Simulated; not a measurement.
# Ag-Pt-Ag stack of (111) layers: electron–phonon coupling and resistivity, part 2 of 2

Question: is the lattice of Ag-Pt-Ag stack of (111) layers stable, and if so, what are its coupling constant and resistivity?

DFT PBE, scalar-relativistic, plane waves, PAW; PAW set soft_1.

So far, coupling constant λ: step 7 (coupling and resistivity: q 2×2×1, k 6×6×1, scattering …) 0.231; step 8 (k-mesh 9×9×1, scattering mesh 18×18×1, q mesh 3×3×1) 0.207; step 9 (cutoff 700 eV) 0.232. Also log mean phonon energy ħω_log (meV): step 7 8.21; step 8 10.8; step 9 8.17.

In doubt: the program doubts the meshes or the phonons of the coupling sums (step 7), which bears on λ, Tc and transport values.

## (10) Coupling and resistivity: scattering mesh 24×24×1

The next rung changes the scattering mesh, which samples the Fermi surface.

The input, input.yaml:

```yaml
crystal:
  lattice:
    - [2.8046327038, 0.0, 0.0]
    - [-1.4023163519, 2.4288831698, 0.0]
    - [0.0, 0.0, 32.8528545601]
  atoms:
    - { symbol: Ag, position: [0.0, 0.0, 0.1630672459] }
    - { symbol: Pt, position: [0.3333333333, 0.6666666667, 0.2363026015] }
    - { symbol: Ag, position: [0.6666666667, 0.3333333333, 0.3095379571] }
  periodic: [true, true, false]
kpoints:
  mp_grid: { grid: [9, 9, 1] }
hamiltonian:
  xc: pbe
  pseudopotentials: { kind: paw, paw: { folder: soft_1 } }
scf:
  occupations: { method: methfessel_paxton, width: 0.2 }
output:
  eigenvalues: true
phonons:
  method: dfpt
  qmesh: [3, 3, 1]
  temperatures: { t_max: 1000, t_step: 50 }
  qpath:
    path:
      - [0.0, 0.0, 0.0]
      - [0.5, 0.0, 0.0]
      - [0.33333333, 0.33333333, 0.0]
      - [0.0, 0.0, 0.0]
    npoints: 10
  electrical_resistivity:
    mesh: [24, 24, 1]
    temperatures: [20.0, 50.0, 77.0, 100.0, 150.0, 200.0, 300.0, 400.0, 600.0, 800.0]
  superconductivity: { mesh: [24, 24, 1] }
```

Launch:

```
dft run input.yaml --threads 4 --pin off --max-ram 12288MiB --backend cpu --events-out ev --progress --plain --runs-dir out
```

Run time: 3.8 min. Hardware: 4 threads of Arm Neoverse V2, shared host; peak memory 2.8 GiB.

This step gave:

- zero point energy: 0.06116 eV/cell
- share of imaginary modes in the plain interpolation between solved wavevectors: 0
- highest frequency, solved or plainly interpolated: 191.7 cm⁻¹
- sheet resistance 300K: 40.6 Ω/square, mean in the plane
- resistivity at 300 K: 13.34 μΩ cm, mean of the axes, of the whole cell with its vacuum
- coupling constant λ: 0.1985
- density of states at the Fermi level: 0.581 states/eV a spin and cell
- log mean phonon energy ħω_log: 11.04 meV
- transport coupling constant λ_tr: 0.1957, 0.1957, 0 (xx, yy, zz)
- Drude plasma energy: 3.641, 3.641, 0 eV (xx, yy, zz), of the whole cell with its vacuum
- second-moment phonon energy ħω₂: 12.92 meV

Some points of the scattering mesh along the symmetry lines, up to three branches each (those of largest λ), at most 39 rows; the frequencies are those of the scattering step, which can differ from the solved and plainly interpolated ones; single rows converge slowly. Mode couplings:

```
    q1      q2  q3  branch  ħω (meV)      λ_q  half width (meV)
0.2083       0   0       1      4.76    0.105           0.00436
0.2083       0   0       4      9.22   0.0548            0.0085
0.2083       0   0       6     13.23   0.0405            0.0129
0.4167       0   0       1      7.77   0.0223           0.00246
0.4167       0   0       2      9.72  0.00996           0.00172
0.4167       0   0       7     19.21   0.0302            0.0204
0.4167  0.1667   0       1      8.36   0.0495           0.00631
0.4167  0.1667   0       4      13.4    0.206            0.0677
0.4167  0.1667   0       7     18.72   0.0638            0.0408
0.2083  0.2083   0       1      7.53   0.0349           0.00362
0.2083  0.2083   0       3      12.3   0.0363              0.01
0.2083  0.2083   0       7     17.51   0.0291            0.0163
```

The self-energy step met imaginary modes, so this run fell back to plain Fourier phonons and is not comparable with runs that kept it. Some states were left unconverged by the eigensolver. By its own test the run is not converged in the mesh. λ = 0.199 and 40.6 Ω per square at 300 K, against 0.207 and 41.8 in the run with q 3×3×1, k 9×9×1, scattering 18×18×1 (-4.0 % and -2.8 %). The run's own test puts 7 % between its two finest meshes on the component of the resistivity at 300 K that moves most, more than that change. By the run's own test λ moves by 12 % between its two finest scattering meshes.

## (11) Coupling and resistivity: q 3×3×1, k 12×12×1, scattering 18×18×1

The next rung changes the k mesh of the density and its response; the scattering mesh, which samples the Fermi surface.

Edit input.yaml of step 10 so:

```diff
@@ -11,3 +11,3 @@
 kpoints:
-  mp_grid: { grid: [9, 9, 1] }
+  mp_grid: { grid: [12, 12, 1] }
 hamiltonian:
@@ -31,4 +31,4 @@
   electrical_resistivity:
-    mesh: [24, 24, 1]
+    mesh: [18, 18, 1]
     temperatures: [20.0, 50.0, 77.0, 100.0, 150.0, 200.0, 300.0, 400.0, 600.0, 800.0]
-  superconductivity: { mesh: [24, 24, 1] }
+  superconductivity: { mesh: [18, 18, 1] }
```

It took 5.1 min on 4 threads; peak memory 2.8 GiB.

This step gave:

| Item | Value |
| --- | --- |
| zero point energy | 0.06081 eV/cell |
| highest frequency, solved or plainly interpolated | 191.1 cm⁻¹ |
| sheet resistance 300K | 42.11 Ω/square, mean in the plane |
| resistivity at 300 K | 13.84 μΩ cm, mean of the axes, of the whole cell with its vacuum |
| coupling constant λ | 0.205 |
| density of states at the Fermi level | 0.6172 states/eV a spin and cell |
| log mean phonon energy ħω_log | 10.68 meV |
| transport coupling constant λ_tr | 0.1981, 0.1981, 0 (xx, yy, zz) |
| Drude plasma energy | 3.687, 3.687, 0 eV (xx, yy, zz), of the whole cell with its vacuum |
| second-moment phonon energy ħω₂ | 12.62 meV |

The self-energy step met imaginary modes, so this run fell back to plain Fourier phonons and is not comparable with runs that kept it. Some states were left unconverged by the eigensolver. By its own test the run is not converged in the mesh. λ = 0.205 and 42.1 Ω per square at 300 K, against 0.207 and 41.8 in the run with q 3×3×1, k 9×9×1, scattering 18×18×1 (-0.9 % and +0.8 %).

## (12) All levels side by side

Times are for 4 threads of Arm Neoverse V2, shared host. The series side by side:

```
no.                                     run  sheet resistance 300K (Ω/square, mean in the plane)  coupling constant λ  log mean phonon energy ħω_log (meV)     time  memory (GiB)
  1    q 2×2×1, k 6×6×1, scattering 12×12×1                                                43.04               0.2305                                8.209     65 s           1.8
  2    q 3×3×1, k 9×9×1, scattering 18×18×1                                                41.77               0.2068                                10.82  3.7 min           2.8
  3    q 3×3×1, k 9×9×1, scattering 24×24×1                                                 40.6               0.1985                                11.04  3.8 min           2.8
  4  q 3×3×1, k 12×12×1, scattering 18×18×1                                                42.11                0.205                                10.68  5.1 min           2.8
```

The runs together, line α²F. The Eliashberg function α²F, α²F by phonon energy; read off at these points:

```
phonon energy (meV)  q 2×2×1, k 6×6×1, scattering 12×12×1  q 3×3×1, k 9×9×1, scattering 18×18×1  q 3×3×1, k 9×9×1, scattering 24×24×1  q 3×3×1, k 12×12×1, scattering 18×18×1
                1.0                               0.00414                                1.0e-4                                1.9e-4                                  1.0e-4
                2.0                               0.00656                                8.9e-4                                9.6e-4                                  8.9e-4
                3.0                               0.00727                               0.00606                               0.00376                                 0.00650
                4.0                                0.0110                                0.0162                                0.0139                                  0.0163
                5.0                                0.0168                                0.0184                                0.0183                                  0.0179
                6.0                                0.0220                                0.0179                                0.0158                                  0.0174
                7.0                                0.0461                                0.0232                                0.0216                                  0.0244
                8.0                                0.0898                                0.0724                                0.0681                                  0.0647
                9.0                                 0.148                                 0.159                                 0.160                                   0.185
                9.1                                 0.140                                 0.191                                 0.188                                   0.189
               10.0                                0.0647                                0.0311                                0.0233                                  0.0254
               11.0                                0.0205                                0.0286                                0.0263                                  0.0355
               12.0                                0.0314                                0.0825                                0.0736                                  0.0640
               13.0                                 0.197                                 0.197                                 0.175                                   0.219
               14.0                                 0.105                                 0.162                                 0.138                                   0.176
               14.1                                 0.101                                 0.178                                 0.151                                   0.187
               15.0                                 0.158                                0.0857                                0.0987                                  0.0811
               15.8                                 0.192                                0.0388                                0.0381                                  0.0404
               16.0                                 0.178                                0.0346                                0.0342                                  0.0368
               16.5                                 0.213                                0.0503                                0.0492                                  0.0546
               17.0                                 0.163                                 0.130                                 0.130                                   0.108
               18.0                                0.0225                                 0.120                                 0.131                                   0.125
               19.0                                0.0112                                0.0995                                0.0988                                  0.0969
               20.0                               0.00735                               0.00805                               0.00819                                 0.00838
               21.0                                0.0163                                0.0192                                0.0177                                  0.0233
               22.0                                0.0262                                0.0224                                0.0195                                  0.0197
               23.0                                0.0157                                0.0143                                0.0131                                  0.0136
```

## (13) All runs side by side

Series, by row:

```
run                   change                                level of theory  method  q mesh or supercell   k mesh  scattering mesh               smearing  N(E_F) (states/eV/spin)  lambda  omega_log (meV)  rho 300 K, whole cell (μΩ cm)  core-minutes  wall (s)
  a                        -  PBE, scalar-relativistic, PAW; PAW set soft_1    dfpt                2x2x1    6x6x1          12x12x1  methfessel_paxton 0.2                   0.5756  0.2305            8.209                          14.14             4        65
  b                        -  PBE, scalar-relativistic, PAW; PAW set soft_1    dfpt                3x3x1    9x9x1          18x18x1  methfessel_paxton 0.2                   0.6182  0.2068            10.82                          13.72            14       220
 w0            cutoff 700 eV  PBE, scalar-relativistic, PAW; PAW set soft_1    dfpt                2x2x1    6x6x1          12x12x1  methfessel_paxton 0.2                   0.5754  0.2316            8.168                           14.2           8.7       140
 bf  scattering mesh 24×24×1  PBE, scalar-relativistic, PAW; PAW set soft_1    dfpt                3x3x1    9x9x1          24x24x1  methfessel_paxton 0.2                    0.581  0.1985            11.04                          13.34            15       230
  c                        -  PBE, scalar-relativistic, PAW; PAW set soft_1    dfpt                3x3x1  12x12x1          18x18x1  methfessel_paxton 0.2                   0.6172   0.205            10.68                          13.84            20       310
```

## (14) What came out

```json
{
  "run": "PBE, q 3×3×1, k 12×12×1, scattering 18×18×1",
  "coupling constant λ": "0.205",
  "log mean phonon energy ħω_log": "10.7 meV",
  "states at the Fermi level": "0.617 states/eV/spin/cell",
  "sheet resistance at 300 K": "42.1 Ω per square",
  "change between its two finest scattering meshes": "λ 2 %, resistivity at 300 K 9 %",
  "time of that run": "5.1 min"
}
```

**Reading.** On the last rung that gave a resistivity at the base settings (q 3×3×1, k 12×12×1, scattering 18×18×1), Ag-Pt-Ag stack of (111) layers has λ = 0.20 and a phonon-limited sheet resistance of 42.1 Ω per square at 300 K. Across the runs of step 12 the sheet resistance 300K runs from 40.6 Ω/square, mean in the plane (q 3×3×1, k 9×9×1, scattering 24×24×1) to 43.0 Ω/square, mean in the plane (q 2×2×1, k 6×6×1, scattering 12×12×1), while the wall time spans a factor of 4.7. The coupling is weak (λ = 0.20), so phonons raise the electrons' mass at the Fermi surface by about 20 %. Values of ρ(T) under 50 K rest on the softest modes, mostly interpolated ones, and are the least sure of the table. The high-temperature form ρ = 2π k_B T λ_tr/(ħ ε₀ ω_p²) gives 17.6 μΩ cm along x at 300 K, against 13.8 from the Boltzmann equation. Ziman's lowest order at 300 K, 17.3, lies between: the step down to it comes mostly from the finite phonon energies, and the full solution lies lower still, since it lets the current shift to the states that scatter least. By their share in the modes' patterns, Ag atoms take 53 % of λ. The three lowest branches give 52 % of λ. By the run's own test, which takes the component that moves most, the resistivity at 300 K moves by 9 % between its two finest scattering meshes, so it is not converged. In the run quoted no mode is imaginary at the wavevectors of the 3×3×1 mesh; wavevectors off that mesh are interpolated. On the same meshes, cutoff 700 eV moves λ from 0.231 to 0.232 and the resistivity at 300 K from 14.1 to 14.2 μΩ cm. Only scattering by harmonic phonons counts; impurities, grain boundaries and thermal expansion are left out. The resistivity belongs to the whole cell, vacuum included; the sheet resistance is the quantity that does not depend on the vacuum. Spin–orbit coupling, left out here, matters for Pt. The c of the given cell is the typed one; the program laid its own vacuum and ran the layer in a cell 32.9 Å high. The structure was built by hand as an ordered model, and its stability against other phases was not tested.

[Logs are printed without paths, hosts, clocks, repeated set-up lines and the standing remarks that a program may print on its own settings, such as how far it seeks lower states.]

[Hosts, paths, dates, database ids (printed as entryN), source tags and the programs' standing remarks are cut or masked in the printed files.]
